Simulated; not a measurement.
# CsBaSi (built on the sites of a database entry of BaLiSi): following an unstable mode, part 2 of 3

Aim: this structure of CsBaSi (built on the sites of a database entry of BaLiSi) is to be tested for unstable modes, and one is followed downhill.

DFT PBEsol, scalar-relativistic, plane waves, PAW.

So far, highest frequency on the path or at a solved wavevector (cm⁻¹): step 2 (the dispersion) 186. Also lowest frequency on the path (cm⁻¹): step 2 -188.

The structure was built from a prototype and need not be the compound's stable phase.

### Step 5. Energy along the mode, all amplitudes (two of the runs are shown above)

An imaginary frequency means negative curvature, so the energy should fall and then rise again as anharmonic terms take over.

Numbers from this step:

* depth at the lowest point sampled: 121.4 meV/atom
* largest atomic shift at that point: 0.6 Å

The energy from the parent by largest atomic shift:

```
largest atomic shift (Å)  energy from the parent (meV/atom)
                   0.000                                  0
                   0.040                             -0.782
                   0.080                              -3.13
                   0.140                              -9.75
                   0.220                              -24.6
                   0.320                              -51.4
                   0.450                              -91.2
                   0.600                               -121
```

Displacement at unit largest shift by atom:

```
atom  x (Å)  y (Å)  z (Å)  size
 Ba1   0.00  -0.01   0.00  0.01
 Ba2   0.00   0.01   0.00  0.01
 Cs3   0.00   0.00   0.00  0.00
 Cs4   0.00   0.00   0.00  0.00
 Si5   0.00   0.00   1.00  1.00
 Si6   0.00   0.00  -1.00  1.00
```

The lowest of the steps tried is the last one, at 0.6 Å, 121 meV/atom below the parent; the bottom of the well need not coincide with a step.

### Step 6. Relaxing from the distorted cell

Starting from the lowest point found, all atoms and the cell are let go, so that strain and other modes of the same symmetry can join in.

The input, input.yaml:

```yaml
crystal:
  lattice:
    - [-5.8150227691, 0.0, 0.0]
    - [-2.9075113845, -5.0359574417, -3.5997333698]
    - [-2.9075113845, -5.0359574417, 3.5997333698]
  atoms:
    - { symbol: Ba, position: [0.6661280412, 0.3338719588, 0.3338719588] }
    - { symbol: Ba, position: [0.6672052922, 0.8327947078, 0.8327947078] }
    - { symbol: Cs, position: [0.0, 0.7501718933, 0.2498281067] }
    - { symbol: Cs, position: [0.0, 0.2498281067, 0.7501718933] }
    - { symbol: Si, position: [0.3333333333, 0.8333271609, 0.5000061725] }
    - { symbol: Si, position: [0.3333333333, 0.5000061725, 0.8333271609] }
kpoints:
  mp_grid: { grid: [6, 6, 6] }
hamiltonian:
  xc: pbesol
scf:
  occupations: { method: methfessel_paxton, width: 0.15 }
output:
  forces: true
  stress: true
  eigenvalues: true
relax:
  adjacent_minimum: "off"
  f_tol: 0.002
  max_steps: 120
  cell: { stress_tol: 0.03 }
```

Started as:

```bash
> dft run input.yaml --threads 8 --pin off --max-ram 14336MiB --backend cpu --events-out ev --progress --plain --runs-dir out
```

Numbers of over 12 decimals in the logs are rounded to 6 here.

The log of the run:

```text
[...]
Crystal: 6 atoms, lattice volume = 210.831 Å³
Basis set: ecut = 420 eV, 4137 PW (Γ), exchange–correlation on 80×96×96 points (8 copies of the dense FFT grid, shifted against one another)
Bands: 29, of which v1, the nominal top of the filled ones, is band 23 counted from 1 (22 counted from 0)
Symmetry: 4 space group operations
[...]
k-points: 46 of 216 (time reversal used)
[...]
SCF iter   1: F=—  HF=-24138.678183 eV  |F-HF|=—  |Δ(HF+E_count)|=         —  Δρ=5.02e-3  dr2=2.08e-1  ethr=1.77e-3  ⟨swp⟩=10.5  Hψ=8092  notcnv=0
[...]
SCF iter   8: F=-24138.638408 eV  HF=-24138.638408 eV  |F-HF|=4.22e-9  |Δ(HF+E_count)|=   7.00e-9  S|Δr|=    0.00e0  Δρ=1.66e-6  dr2=1.47e-8  ethr=2.17e-10  ⟨swp⟩=9.7  Hψ=6724  notcnv=0
SCF 1 converged in 8 iterations: F = -24138.638408 eV  dr2 = 1.47e-8
[...]
relax step   1: F+E_penalty+E_count = -24138.63840763 eV  Δ(F+E_penalty+E_count) = +0.000e0 eV  max|allowed force component| = 8.702e-2 eV/Å  Δτ_max = 0.0000 Å  P = +0.353 GPa  Ω = 210.831 Å³  (8 SCF iters, dr2 threshold 1.00e-7 eV, accepted)
Crystal: 6 atoms, lattice volume = 214.044 Å³
Basis set: ecut = 420 eV, 4217 PW (Γ), exchange–correlation on 80×96×96 points (8 copies of the dense FFT grid, shifted against one another)
[...]
iter 1 solved again at ethr=4.52e-5 eV; its pass at ethr=3.10e-3 eV (dr2=2.08e-2 eV) is discarded
[...]
SCF iter   7: F=-24138.735375 eV  HF=-24138.735375 eV  |F-HF|=1.34e-9  |Δ(HF+E_count)|=   2.44e-8  S|Δr|=    0.00e0  Δρ=2.84e-6  dr2=3.95e-8  ethr=1.30e-9  ⟨swp⟩=8.1  Hψ=7243  notcnv=0
SCF 2 converged in 7 iterations: F = -24138.735375 eV  dr2 = 3.95e-8
relax step   2: F+E_penalty+E_count = -24138.73537518 eV  Δ(F+E_penalty+E_count) = -9.697e-2 eV  max|allowed force component| = 9.212e-2 eV/Å  Δτ_max = 0.0469 Å  P = +0.290 GPa  Ω = 214.044 Å³  energy of the carried Pulay correction = -1.088e-4 eV  (7 SCF iters, dr2 threshold 6.00e-7 eV, accepted)
Crystal: 6 atoms, lattice volume = 218.483 Å³
Basis set: ecut = 420 eV, 4281 PW (Γ), exchange–correlation on 80×96×96 points (8 copies of the dense FFT grid, shifted against one another)
[...]
SCF iter   7: F=-24138.774151 eV  HF=-24138.774151 eV  |F-HF|=1.30e-8  |Δ(HF+E_count)|=   6.83e-8  S|Δr|=    0.00e0  Δρ=3.36e-6  dr2=7.58e-8  ethr=1.30e-9  ⟨swp⟩=10.0  Hψ=8229  notcnv=0
SCF 3 converged in 7 iterations: F = -24138.774151 eV  dr2 = 7.58e-8
relax step   3: F+E_penalty+E_count = -24138.77415064 eV  Δ(F+E_penalty+E_count) = -3.878e-2 eV  max|allowed force component| = 4.275e-2 eV/Å  Δτ_max = 0.0489 Å  P = +0.246 GPa  Ω = 218.483 Å³  energy of the carried Pulay correction = -2.565e-4 eV  (7 SCF iters, dr2 threshold 6.00e-7 eV, accepted)
[... from here on, the SCF cycles and remarks between the steps are left out ...]
relax step   4: F+E_penalty+E_count = -24138.78664030 eV  Δ(F+E_penalty+E_count) = -1.249e-2 eV  max|allowed force component| = 3.422e-2 eV/Å  Δτ_max = 0.0385 Å  P = +0.104 GPa  Ω = 223.101 Å³  energy of the carried Pulay correction = -4.069e-4 eV  (7 SCF iters, dr2 threshold 5.66e-7 eV, accepted)
relax step   5: F+E_penalty+E_count = -24138.79318059 eV  Δ(F+E_penalty+E_count) = -6.540e-3 eV  max|allowed force component| = 1.480e-2 eV/Å  Δτ_max = 0.0627 Å  P = +0.039 GPa  Ω = 226.838 Å³  energy of the carried Pulay correction = -5.263e-4 eV  (7 SCF iters, dr2 threshold 1.42e-7 eV, accepted)
relax step   6: F+E_penalty+E_count = -24138.80106888 eV  Δ(F+E_penalty+E_count) = -7.888e-3 eV  max|allowed force component| = 3.085e-2 eV/Å  Δτ_max = 0.0969 Å  P = +0.064 GPa  Ω = 233.204 Å³  energy of the carried Pulay correction = -7.251e-4 eV  (9 SCF iters, dr2 threshold 4.66e-8 eV, accepted)
relax step   7: F+E_penalty+E_count = -24138.80967243 eV  Δ(F+E_penalty+E_count) = -8.604e-3 eV  max|allowed force component| = 2.048e-1 eV/Å  Δτ_max = 0.1188 Å  P = -0.042 GPa  Ω = 242.422 Å³  energy of the carried Pulay correction = -1.003e-3 eV  (9 SCF iters, dr2 threshold 7.97e-8 eV, accepted)
relax step   8: F+E_penalty+E_count = -24138.82930559 eV  Δ(F+E_penalty+E_count) = -1.963e-2 eV  max|allowed force component| = 1.974e-1 eV/Å  Δτ_max = 0.1784 Å  P = +0.410 GPa  Ω = 250.475 Å³  energy of the carried Pulay correction = -1.237e-3 eV  (8 SCF iters, dr2 threshold 6.00e-7 eV, accepted)
relax step   9: F+E_penalty+E_count = -24138.84153336 eV  Δ(F+E_penalty+E_count) = -1.223e-2 eV  max|allowed force component| = 1.770e-1 eV/Å  Δτ_max = 0.1251 Å  P = +0.335 GPa  Ω = 261.161 Å³  energy of the carried Pulay correction = -1.535e-3 eV  (9 SCF iters, dr2 threshold 6.00e-7 eV, accepted)
relax step  10: F+E_penalty+E_count = -24138.81839798 eV  Δ(F+E_penalty+E_count) = +2.314e-2 eV  max|allowed force component| = 2.991e-1 eV/Å  Δτ_max = 0.1263 Å  P = -0.356 GPa  Ω = 267.752 Å³  energy of the carried Pulay correction = -1.713e-3 eV  (8 SCF iters, dr2 threshold 6.00e-7 eV, rejected (line search))
relax step  11: F+E_penalty+E_count = -24138.86484206 eV  Δ(F+E_penalty+E_count) = -2.331e-2 eV  max|allowed force component| = 1.835e-2 eV/Å  Δτ_max = 0.0442 Å  P = +0.084 GPa  Ω = 267.764 Å³  energy of the carried Pulay correction = -1.713e-3 eV  (12 SCF iters, accepted)
relax step  12: F+E_penalty+E_count = -24138.86788829 eV  Δ(F+E_penalty+E_count) = -3.046e-3 eV  max|allowed force component| = 3.708e-2 eV/Å  Δτ_max = 0.0463 Å  P = +0.057 GPa  Ω = 273.767 Å³  energy of the carried Pulay correction = -1.870e-3 eV  (8 SCF iters, dr2 threshold 9.44e-8 eV, accepted)
relax step  13: F+E_penalty+E_count = -24138.86819381 eV  Δ(F+E_penalty+E_count) = -3.055e-4 eV  max|allowed force component| = 8.211e-3 eV/Å  Δτ_max = 0.0093 Å  P = +0.006 GPa  Ω = 274.225 Å³  energy of the carried Pulay correction = -1.882e-3 eV  (6 SCF iters, dr2 threshold 8.59e-8 eV, accepted)
relax step  14: F+E_penalty+E_count = -24138.86823864 eV  Δ(F+E_penalty+E_count) = -4.483e-5 eV  max|allowed force component| = 5.116e-3 eV/Å  Δτ_max = 0.0052 Å  P = -0.002 GPa  Ω = 274.490 Å³  energy of the carried Pulay correction = -1.889e-3 eV  (6 SCF iters, dr2 threshold 4.21e-9 eV, accepted)
relax step  15: F+E_penalty+E_count = -24138.86824788 eV  Δ(F+E_penalty+E_count) = -9.237e-6 eV  max|allowed force component| = 3.952e-4 eV/Å  Δτ_max = 0.0024 Å  P = -0.001 GPa  Ω = 274.532 Å³  energy of the carried Pulay correction = -1.890e-3 eV  (6 SCF iters, dr2 threshold 1.64e-9 eV, accepted)
[...]
relax step  50: F+E_penalty+E_count = -24139.68428962 eV  Δ(F+E_penalty+E_count) = -5.233e-4 eV  max|allowed force component| = 1.454e-2 eV/Å  Δτ_max = 0.0792 Å  P = +0.014 GPa  Ω = 260.167 Å³  energy of the carried Pulay correction = +3.528e-4 eV  (8 SCF iters, dr2 threshold 8.38e-9 eV, accepted)
relax step  51: F+E_penalty+E_count = -24139.68439617 eV  Δ(F+E_penalty+E_count) = -1.065e-4 eV  max|allowed force component| = 4.656e-3 eV/Å  Δτ_max = 0.0335 Å  P = -0.001 GPa  Ω = 260.398 Å³  energy of the carried Pulay correction = +3.495e-4 eV  (7 SCF iters, dr2 threshold 1.32e-8 eV, accepted)
relax step  52: F+E_penalty+E_count = -24139.68442630 eV  Δ(F+E_penalty+E_count) = -3.013e-5 eV  max|allowed force component| = 4.925e-3 eV/Å  Δτ_max = 0.0279 Å  P = -0.002 GPa  Ω = 260.515 Å³  energy of the carried Pulay correction = +3.479e-4 eV  (7 SCF iters, dr2 threshold 1.36e-9 eV, accepted)
relax step  53: F+E_penalty+E_count = -24139.68442872 eV  Δ(F+E_penalty+E_count) = -2.427e-6 eV  max|allowed force component| = 3.890e-3 eV/Å  Δτ_max = 0.0029 Å  P = -0.000 GPa  Ω = 260.474 Å³  energy of the carried Pulay correction = +3.484e-4 eV  (6 SCF iters, dr2 threshold 1.52e-9 eV, accepted)
relax step  54: F+E_penalty+E_count = -24139.68443063 eV  Δ(F+E_penalty+E_count) = -1.909e-6 eV  max|allowed force component| = 1.414e-4 eV/Å  Δτ_max = 0.0009 Å  P = -0.001 GPa  Ω = 260.488 Å³  energy of the carried Pulay correction = +3.482e-4 eV  (6 SCF iters, dr2 threshold 9.46e-10 eV, accepted)
relax step  55: F+E_penalty+E_count = -24140.00713974 eV  Δ(F+E_penalty+E_count) = -3.227e-1 eV  max|allowed force component| = 8.629e-2 eV/Å  Δτ_max = 0.0000 Å  P = +0.780 GPa  Ω = 260.488 Å³  stress off target by 2.06e0 GPa  SCF on the basis re-selected at this cell (its energy is not comparable with the rows above)  (9 SCF iters)
relax step  56: F+E_penalty+E_count = -24140.07608350 eV  Δ(F+E_penalty+E_count) = -6.894e-2 eV  max|allowed force component| = 1.799e-2 eV/Å  Δτ_max = 0.0282 Å  P = +0.544 GPa  Ω = 266.371 Å³  energy of the carried Pulay correction = -1.547e-4 eV  (6 SCF iters, dr2 threshold 6.00e-7 eV, accepted)
relax step  57: F+E_penalty+E_count = -24140.11141470 eV  Δ(F+E_penalty+E_count) = -3.533e-2 eV  max|allowed force component| = 6.246e-2 eV/Å  Δτ_max = 0.0462 Å  P = +0.168 GPa  Ω = 274.013 Å³  energy of the carried Pulay correction = -3.530e-4 eV  (7 SCF iters, dr2 threshold 6.00e-7 eV, accepted)
relax step  58: F+E_penalty+E_count = -24140.11827991 eV  Δ(F+E_penalty+E_count) = -6.865e-3 eV  max|allowed force component| = 1.080e-2 eV/Å  Δτ_max = 0.0424 Å  P = +0.042 GPa  Ω = 278.102 Å³  energy of the carried Pulay correction = -4.567e-4 eV  (6 SCF iters, dr2 threshold 4.15e-7 eV, accepted)
relax step  59: F+E_penalty+E_count = -24140.11877550 eV  Δ(F+E_penalty+E_count) = -4.956e-4 eV  max|allowed force component| = 4.366e-3 eV/Å  Δτ_max = 0.0323 Å  P = +0.002 GPa  Ω = 278.970 Å³  energy of the carried Pulay correction = -4.785e-4 eV  (6 SCF iters, dr2 threshold 2.56e-8 eV, accepted)
relax step  60: F+E_penalty+E_count = -24140.11897887 eV  Δ(F+E_penalty+E_count) = -2.034e-4 eV  max|allowed force component| = 3.883e-3 eV/Å  Δτ_max = 0.0346 Å  P = -0.018 GPa  Ω = 279.450 Å³  energy of the carried Pulay correction = -4.904e-4 eV  (7 SCF iters, dr2 threshold 1.19e-9 eV, accepted)
relax step  61: F+E_penalty+E_count = -24140.11913980 eV  Δ(F+E_penalty+E_count) = -1.609e-4 eV  max|allowed force component| = 4.857e-3 eV/Å  Δτ_max = 0.0348 Å  P = -0.020 GPa  Ω = 279.515 Å³  energy of the carried Pulay correction = -4.919e-4 eV  (6 SCF iters, dr2 threshold 3.38e-9 eV, accepted)
relax step  62: F+E_penalty+E_count = -24140.11932413 eV  Δ(F+E_penalty+E_count) = -1.843e-4 eV  max|allowed force component| = 8.396e-3 eV/Å  Δτ_max = 0.0630 Å  P = -0.011 GPa  Ω = 279.300 Å³  energy of the carried Pulay correction = -4.865e-4 eV  (7 SCF iters, dr2 threshold 5.47e-9 eV, accepted)
relax step  63: F+E_penalty+E_count = -24140.11926540 eV  Δ(F+E_penalty+E_count) = +5.873e-5 eV  max|allowed force component| = 2.903e-2 eV/Å  Δτ_max = 0.0445 Å  P = +0.002 GPa  Ω = 278.970 Å³  energy of the carried Pulay correction = -4.783e-4 eV  (7 SCF iters, dr2 threshold 4.41e-9 eV, rejected (line search))
relax step  64: F+E_penalty+E_count = -24140.11937277 eV  Δ(F+E_penalty+E_count) = -4.864e-5 eV  max|allowed force component| = 5.618e-4 eV/Å  Δτ_max = 0.0160 Å  P = -0.002 GPa  Ω = 279.064 Å³  energy of the carried Pulay correction = -4.807e-4 eV  (8 SCF iters, accepted)
[...]
SCF iter   1: F=—  HF=-24140.120513 eV  |F-HF|=—  |Δ(HF+E_count)|=         —  Δρ=3.60e-5  dr2=3.64e-7  ethr=5.72e-7  ⟨swp⟩=3.5  Hψ=11791  notcnv=0
eigensolver tolerance schedule: the retry pair's looser diagonalisation over-reported the residual by 720.90 of it (diagonalisation noise at 0.15 of the residual, at the tolerance the schedule requests for it); recorded, not acted on — ethr = c·dr2/N_el stays at c = 1.0e-1
SCF iter   2: F=—  HF=-24140.120493 eV  |F-HF|=—  |Δ(HF+E_count)|=   1.93e-5  S|Δr|=    0.00e0  Δρ=1.90e-5  dr2=1.02e-7  ethr=7.92e-10  ⟨swp⟩=2.6  Hψ=2465  notcnv=0
[...]
SCF iter   5: F=-24140.120495 eV  HF=-24140.120495 eV  |F-HF|=3.64e-12  |Δ(HF+E_count)|=  4.37e-11  S|Δr|=    0.00e0  Δρ=3.37e-8  dr2=9.30e-12  ethr=1.00e-12  ⟨swp⟩=6.8  Hψ=6282  notcnv=0
SCF 65 converged in 5 iterations: F = -24140.120495 eV  dr2 = 9.30e-12
relax step  65: F+E_penalty+E_count = -24140.12049454 eV  Δ(F+E_penalty+E_count) = -1.122e-3 eV  max|allowed force component| = 1.349e-3 eV/Å  Δτ_max = 0.0000 Å  P = +0.005 GPa  Ω = 279.064 Å³  stress off target by 1.05e-2 GPa  SCF on the basis re-selected at this cell (its energy is not comparable with the rows above)  (5 SCF iters)
[...]
SCF converged after 5 iterations
[...]
Free energy (F): -24140.120495 eV
[...]
Internal energy: -24140.119083 eV  (E = F + TS)
E sigma→0 (E₀):  -24140.120142 eV
Entropy (-TS):   -0.001412 eV (-0.235 meV/atom)
Fermi energy:    5.597699 eV
[...]
--- Forces (eV/Å), atoms counted from 1 ---
  atom   1  Ba    -0.00000000     0.00049303    -0.00000000
  atom   2  Ba     0.00000000    -0.00002807     0.00000000
  atom   3  Cs    -0.00000000     0.00010081    -0.00056219
  atom   4  Cs    -0.00000000     0.00010081     0.00056219
  atom   5  Si     0.00000000    -0.00033331     0.00134877
  atom   6  Si     0.00000000    -0.00033331    -0.00134877
  max |Σ_I F_I| component: 4.64e-8 eV/Å
--- Stress (GPa, compression-positive) ---
        0.005667       0.000000       0.000000
        0.000000      -0.001487      -0.000000
        0.000000      -0.000000       0.010482
  P = ⅓ Tr σ = 0.0049 GPa (0.049 kbar)
--- Band table (eV; the first three rows and the last of 46) ---
  k-point 0: bands = [... 19 lower, 5.0458, 5.0750, 5.0754, 5.1178, 5.1190, 6.1158, 6.3546, 6.8134, ... 2 higher]
  k-point 1: bands = [... 19 lower, 4.5800, 5.0010, 5.1293, 5.2335, 5.3614, 6.3284, 6.4589, 6.9305, ... 2 higher]
  k-point 2: bands = [... 19 lower, 4.0174, 4.9423, 5.0985, 5.4124, 5.6182, 6.7853, 6.7869, 7.1798, ... 2 higher]
  k-point 45: bands = [... 19 lower, 3.4951, 4.3719, 5.6800, 5.8082, 6.0811, 6.2660, 6.9828, 7.4772, ... 2 higher]
--- Relaxed structure (62 steps of the walk, 57 accepted, 3 SCFs on fresh bases) ---
  F+E_penalty+E_count = -24140.12049454 eV   max|allowed force component| = 1.349e-3 eV/Å   (the final SCF, on the basis selected at the relaxed cell)
  cell:  # Å, volume = 279.0635 Å³
    - [-6.030767, -2.993846872029075e-11, 0]
    - [-3.015383, -3.015977, -7.671363]
    - [-3.015383, -3.015977, 7.671363]
  atoms:
    - { symbol: Ba, position: [0.833404, 0.166596, 0.166596] }
    - { symbol: Ba, position: [0.833478, 0.666522, 0.666522] }
    - { symbol: Cs, position: [-0.166841, 0.916804, 0.416879] }
    - { symbol: Cs, position: [-0.166841, 0.416879, 0.916804] }
    - { symbol: Si, position: [0.333400, 0.746641, 0.586558] }
    - { symbol: Si, position: [0.333400, 0.586558, 0.746641] }
```

It took 5.9 min on 8 threads of Arm Neoverse V2, shared host; peak memory 1 GiB.

Relaxation path (22 of 65):

```
step  energy less that of the first step (eV)  largest force component (eV/Å)  pressure (GPa)  volume (Å³)
   1                                   0.0000                          0.0870            0.35       210.83
   4                                  -0.1482                          0.0342            0.10       223.10
   7                                  -0.1713                          0.2048           -0.04       242.42
  10                                  -0.1800                          0.2991           -0.36       267.75
  13                                  -0.2298                          0.0082            0.01       274.23
 16*                                  -0.3139                          0.0055            0.28       274.53
  19                                  -0.4176                          0.0279            0.14       304.73
  22                                  -0.4718                          0.0574            0.03       323.89
  25                                  -0.5062                          0.0637            0.00       325.39
  28                                  -0.5331                          0.1490            0.05       299.18
  31                                  -0.6577                          0.3153            0.03       283.38
  35                                  -0.8847                          0.2440           -0.16       271.19
  38                                  -0.9111                          0.0328            0.00       268.28
  41                                  -0.9325                          0.1051           -0.03       267.43
  44                                  -1.0138                          0.0945            0.10       260.66
  47                                  -1.0351                          0.1571            0.06       259.57
  50                                  -1.0459                          0.0145            0.01       260.17
  53                                  -1.0460                          0.0039            0.00       260.47
  56                                  -1.4377                          0.0180            0.54       266.37
  59                                  -1.4804                          0.0044            0.00       278.97
  62                                  -1.4809                          0.0084           -0.01       279.30
 65*                                  -1.4821                          0.0013            0.00       279.06
```

Relaxation steps marked * repeat the geometry before them on a plane-wave basis chosen anew for their cell, so energy and pressure can jump there. Other such steps can lie between the rows shown. Relaxation steps 10, 35, 37, 47, 63 were tried and not accepted.

Forces are held to the 4 operations that the run works with; a distortion that breaks them can't arise in this run.

```
     cell as run  before   after   change
           a (Å)   5.815   6.031   +3.7 %
           b (Å)   6.839   8.777  +28.3 %
           c (Å)   6.839   8.777  +28.3 %
           α (°)   63.52  121.86  +91.8 %
           β (°)   64.84   69.91   +7.8 %
           γ (°)   64.84   69.91   +7.8 %
volume (Å³/atom)   35.14   46.51  +32.4 %
```

The atoms that moved most (Å, as changes of fractional coordinates times the final cell):

```
atom     dx      dy      dz  length
 Si6  0.000   0.000  -1.329   1.329
 Si5  0.000   0.000   1.329   1.329
 Ba1  0.000   1.009   0.000   1.009
 Cs4  0.000  -1.006  -0.003   1.006
 Cs3  0.000  -1.006   0.003   1.006
 Ba2  0.000   1.003   0.000   1.003
```

The relaxed structure:

```xyz
6
Lattice="-6.0308 0.0000 0.0000 -3.0154 -3.0160 -7.6714 -3.0154 -3.0160 7.6714" Properties=species:S:1:pos:R:3 pbc="T T T"
Ba   -6.0308   -1.0049    0.0000
Ba   -9.0462   -4.0204    0.0000
Cs   -3.0154   -4.0224   -3.8351
Cs   -3.0154   -4.0224    3.8351
Si   -6.0308   -4.0209   -1.2281
Si   -6.0308   -4.0209    1.2281
```

This step gave:

```
pressure        : 0.004887 GPa
volume per atom : 46.51 Å³
```

The distorted start has space group Imm2; the relaxation ends in I4/mmm.

(Part 2 of 3 ends here.)

[Logs are printed without paths, hosts, clocks, repeated set-up lines and the standing remarks that a program may print on its own settings, such as how far it seeks lower states.]

[Hosts, paths, dates, database ids (printed as entryN), source tags and the programs' standing remarks are cut or masked in the printed files.]
